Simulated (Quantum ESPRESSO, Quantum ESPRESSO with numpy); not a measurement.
# Band extrema and thermoelectric coefficients of Na3TeBr (invented, antiperovskite type), part 2 of 2

Wanted: the gap, valleys, effective masses and constant-relaxation-time transport of Na3TeBr (invented, antiperovskite type).

Quantum ESPRESSO 7.5; DFT PBE, scalar-relativistic, plane waves, GBRV ultrasoft pseudopotentials.

So far. Step 6 (Bands along a path): The path shows a direct gap of 2.41 eV (valence top at Γ, conduction bottom at Γ). Step 7 (Effective masses): The refined gap is 2.408 eV, within a few meV of the value on the ground-state mesh. The valence top is threefold here, which spin–orbit coupling would split.

## 8. Boltzmann transport at constant relaxation time

The bands are interpolated by star functions and summed on a fine mesh. With rigid bands and one relaxation time τ, the Seebeck coefficient is free of τ and the conductivities scale with it.

This step: DFT PBE, scalar-relativistic, plane waves, GBRV ultrasoft pseudopotentials (Quantum ESPRESSO with numpy post-processing).

This step gave:

```yaml
hole_density_of_states_mass_at_300_k: 6.71 m_e, all valleys
electron_density_of_states_mass_at_300_k: 0.334 m_e, all valleys; rough where light
gap_used: 2.408 eV
```

Rigid bands, constant relaxation time; rows that the mesh does not resolve are left out; x, y and z agree. Transport, by row, the first 40 of 46 rows:

```
T (K)  doping (cm^-3, + holes)  mu - E_VBM (eV)  S x (uV/K)  sigma/tau x (1/(Ω m s))  kappa_e/tau x (W/(m K s))  S² sigma/tau x (W/(m K² s))  R_H, B along z (cm³/C)  Lorenz number (1e-8 V²/K²)  conductivity mass (m_e)  minority/majority carriers  mean S with tau ~ 1/DOS (uV/K)
  300                 -1.00e21            3.253       -11.3                  4.87e19                    3.58e14                       6.27e9                -0.00623                        2.45                    0.579                    1.00e-55                             2.6
  300                 -3.00e20            2.843       -23.5                  1.99e19                    1.44e14                      1.10e10                 -0.0208                        2.41                    0.424                    2.50e-48                            -9.9
  300                 -1.00e20            2.628       -47.4                  7.53e18                    5.24e13                      1.69e10                 -0.0622                        2.32                    0.374                    3.10e-44                           -27.6
  300                 -3.00e19            2.505         -98                  2.39e18                    1.55e13                      2.29e10                  -0.208                        2.16                    0.354                    1.20e-41                           -69.9
  300                 -3.00e18            2.401      -260.7                  2.46e17                    1.41e12                      1.67e10                   -2.08                         1.9                    0.343                    6.80e-39                          -220.5
  300                 -1.00e18            2.369        -352                  8.25e16                    4.63e11                      1.02e10                   -6.24                        1.87                    0.342                    7.10e-38                          -310.2
  300                 -1.00e17            2.308      -548.9                  8.26e15                    4.60e10                       2.49e9                   -62.4                        1.85                    0.341                    7.50e-36                          -506.3
  300                  1.00e17           0.2167       953.6                  7.75e14                     4.72e9                       7.05e8                    95.8                        2.03                     3.64                    7.60e-36                           870.9
  300                  1.00e18           0.1571       755.3                  7.75e15                    4.72e10                       4.42e9                    9.58                        2.03                     3.64                    7.60e-38                           672.5
  300                  3.00e18           0.1287       660.6                  2.32e16                    1.41e11                      1.01e10                    3.19                        2.03                     3.64                    8.40e-39                           577.9
  300                  1.00e19           0.0975       557.1                  7.75e16                    4.71e11                      2.40e10                   0.957                        2.03                     3.64                    7.50e-40                           474.4
  300                  3.00e19           0.0687       463.1                  2.32e17                    1.41e12                      4.98e10                   0.319                        2.03                     3.64                    8.20e-41                           380.5
  300                  1.00e20           0.0364       361.6                  7.69e17                    4.69e12                      1.01e11                  0.0949                        2.03                     3.66                    7.10e-42                           279.2
  300                  3.00e20           0.0048       272.8                  2.28e18                    1.39e13                      1.69e11                   0.031                        2.03                     3.72                    7.00e-43                           191.1
  300                  1.00e21          -0.0361       186.3                  7.28e18                    4.37e13                      2.53e11                 0.00852                           2                     3.87                    4.30e-44                           107.3
  600                 -1.00e21            3.247       -23.1                  4.85e19                    7.05e14                      2.60e10                -0.00624                        2.42                    0.581                    8.80e-28                             2.8
  600                 -3.00e20            2.837       -47.2                  1.97e19                    2.73e14                      4.38e10                 -0.0209                        2.31                     0.43                    8.20e-24                           -20.6
  600                 -1.00e20            2.618       -90.9                  7.38e18                    9.52e13                      6.09e10                 -0.0625                        2.15                    0.382                    1.70e-21                           -56.3
  600                 -3.00e19            2.482      -165.9                  2.33e18                    2.75e13                      6.40e10                  -0.208                        1.97                    0.363                    7.80e-20                          -125.1
  600                 -1.00e19            2.402        -250                  7.88e17                    8.92e12                      4.93e10                  -0.625                        1.89                    0.358                    1.10e-18                          -205.9
  600                 -3.00e18            2.331      -349.7                  2.38e17                    2.64e12                      2.91e10                   -2.08                        1.85                    0.355                    1.50e-17                          -304.1
  600                 -1.00e18            2.272      -443.2                  7.94e16                    8.78e11                      1.56e10                   -6.25                        1.84                    0.355                    1.40e-16                          -397.1
  600                 -1.00e17            2.152        -641                  7.95e15                    8.76e10                       3.27e9                   -62.5                        1.84                    0.354                    1.40e-14                          -594.7
  600                  1.00e17           0.5025        1049                  6.22e14                     5.08e9                       6.85e8                    74.7                        1.36                     4.53                    1.40e-14                           992.9
  600                  1.00e18           0.3834       850.9                  6.22e15                    5.08e10                       4.50e9                    7.47                        1.36                     4.53                    1.40e-16                           794.5
  600                  3.00e18           0.3266       756.2                  1.87e16                    1.52e11                      1.07e10                    2.49                        1.36                     4.53                    1.60e-17                           699.8
  600                  1.00e19           0.2643       652.5                  6.22e16                    5.08e11                      2.65e10                   0.746                        1.36                     4.53                    1.40e-18                           596.2
  600                  3.00e19           0.2073       557.9                  1.86e17                    1.52e12                      5.80e10                   0.248                        1.36                     4.54                    1.60e-19                           501.8
  600                  1.00e20           0.1445       454.5                  6.20e17                    5.05e12                      1.28e11                  0.0741                        1.36                     4.55                    1.40e-20                           399.2
  600                  3.00e20           0.0861       360.9                  1.84e18                    1.50e13                      2.40e11                  0.0243                        1.36                     4.58                    1.50e-21                           307.6
  600                  1.00e21           0.0185       260.1                  6.00e18                    4.86e13                      4.06e11                 0.00691                        1.35                      4.7                    1.20e-22                           214.2
  900                 -3.00e20            2.826       -69.7                  1.93e19                    3.82e14                      9.37e10                  -0.021                         2.2                    0.439                    1.70e-15                           -32.6
  900                 -1.00e20            2.599      -127.2                  7.18e18                    1.31e14                      1.16e11                 -0.0628                        2.02                    0.393                    9.30e-14                           -84.1
  900                 -3.00e19            2.445      -212.8                  2.25e18                    3.82e13                      1.02e11                  -0.209                        1.89                    0.376                    2.30e-12                          -165.6
  900                 -1.00e19            2.341      -301.4                  7.61e17                    1.26e13                      6.91e10                  -0.627                        1.84                     0.37                    2.60e-11                          -252.6
  900                 -3.00e18            2.241      -402.9                  2.29e17                    3.75e12                      3.72e10                   -2.09                        1.82                    0.369                    3.10e-10                          -353.4
  900                 -1.00e18            2.154      -496.9                  7.66e16                    1.25e12                      1.89e10                   -6.27                        1.81                    0.368                     2.90e-9                          -447.2
  900                 -1.00e17            1.974        -695                  7.66e15                    1.25e11                       3.70e9                   -62.7                        1.81                    0.368                     2.90e-7                          -645.2
  900                  1.00e17           0.8077        1085                  5.30e14                     5.04e9                       6.23e8                      61                        1.06                     5.32                     2.90e-7                            1063
  900                  1.00e18           0.6291       886.3                  5.30e15                    5.02e10                       4.16e9                     6.1                        1.05                     5.32                     2.90e-9                           866.1
```

Mean of the diagonal. Seebeck coefficient against p-type doping:

```
p-type doping (cm^-3)  300 K (μV/K)  600 K (μV/K)  900 K (μV/K)
               1.0e17           954          1049          1085
               1.0e18           755           851           886
               3.0e18           661           756           792
               1.0e19           557           652           688
               3.0e19           463           558           593
               1.0e20           362           454           490
               3.0e20           273           361           395
               1.0e21           186           260           292
```

The density of states has structure finer than the step of the table below, so its rows give means over 0.2 eV, whole bins alone (the curve runs from -1.5 to 3.9 eV). Peaks (eV: height): -0.98: 13.8, -0.62: 13.7, -0.14: 25.2.

Table of density of states by energy, zero at the valence-band maximum; means over each step:

energy (eV), density of states (states/eV/cell) and a bar:
```
     -1.4        0.0 
     -1.2        2.2 ####
     -1.0       11.2 ###################
     -0.8        6.6 ###########
     -0.6       11.0 ###################
     -0.4        8.7 ###############
     -0.2       17.3 ##############################
      0.0        3.0 #####
      0.2        0.0 
      0.4        0.0 
      0.6        0.0 
      0.8        0.0 
      1.0        0.0 
      1.2        0.0 
      1.4        0.0 
      1.6        0.0 
      1.8        0.0 
      2.0        0.0 
      2.2        0.0 
      2.4        0.0 
      2.6        0.1 
      2.8        0.2 
      3.0        0.3 #
      3.2        0.4 #
      3.4        0.6 #
      3.6        0.8 #
      3.8        1.1 ##
```

Settings: bands on 8×8×8 points, 274 star functions (5 a point), sums on 55×55×55; no shift of the gap.

The thermal density-of-states mass of electrons, 0.33 mₑ, agrees with 0.32 mₑ from the curvature and the valley count.

## 9. Results

| Item | Value |
| --- | --- |
| gap | 2.408 eV, direct |
| valence-band maximum | Γ |
| conduction-band minimum | Γ |
| electron masses (mₑ) | 0.318, 0.318, 0.318 |
| hole masses along [100], from the top branch down (mₑ) | 3.06, 3.06, 0.468 |
| hole masses along [111], from the top branch down (mₑ) | 3.68, 3.68, 0.445 |
| Seebeck coefficient at 300 K, p-type 1e19 cm⁻³ (x, y, z) | 557, 557, 557 µV/K |

In words: Na3TeBr (invented, antiperovskite type) has a direct gap of 2.41 eV at this level, from Γ to Γ, with conductivity masses of 0.32 mₑ (from the curvature) for electrons and 3.6 mₑ (thermal average) for holes. The conduction valley is nearly isotropic. The valence top is 3-fold degenerate, so holes have several branches whose masses depend on direction. Spin–orbit coupling, left out here, would split a branch off, which lowers the hole density of states and the p-type Seebeck coefficient. At 1e20 cm⁻³ and 300 K the power factor over τ is larger for holes, by a factor of 6.0; equal relaxation times are assumed, which favours heavy bands. Between 1e17 and 1e18 cm⁻³ the Seebeck coefficient of holes falls by 198 µV/K, the (k/e) ln 10 = 198 µV/K a decade of a non-degenerate gas. Semilocal functionals usually give gaps that are too small, and light masses that are too light along with them. Spin–orbit coupling is left out, which can shift and split bands of the heavier elements. The structure was built on a prototype and is not known to exist; its stability against other structures was not tested. A zone-centre mode is imaginary: this structure is unstable and would distort.

Measured cost of this study's runs, whether or not they are used above (Quantum ESPRESSO's pw.x, PBE, Na3TeBr, 5 atoms, cutoff 45 Ry), all on 4 MPI ranks of Arm Neoverse V2, shared host:

| run | k-mesh | dense mesh | runs | wall time |
| --- | --- | --- | --- | --- |
| SCF | 4×4×4 | – | 2 | 16 to 17 s each |
| cell relaxation | 4×4×4 | – | 1 | 3.5 min |
| states at fixed density | 8×8×8 | 8×8×8 | 1 | 17 s |
| bands at fixed density | – | – | 2 | 25 to 64 s each |

Each time is that of one step. Some steps read the files of earlier runs, which need not all be listed here.

[Launcher and loader lines and one remark on files are left out of these logs.]

[Logs are printed without paths, hosts, clocks, repeated set-up lines and the standing remarks that a program may print on its own settings, such as how far it seeks lower states.]

[Hosts, paths, dates, database ids (printed as entryN), source tags and the programs' standing remarks are cut or masked in the printed files.]
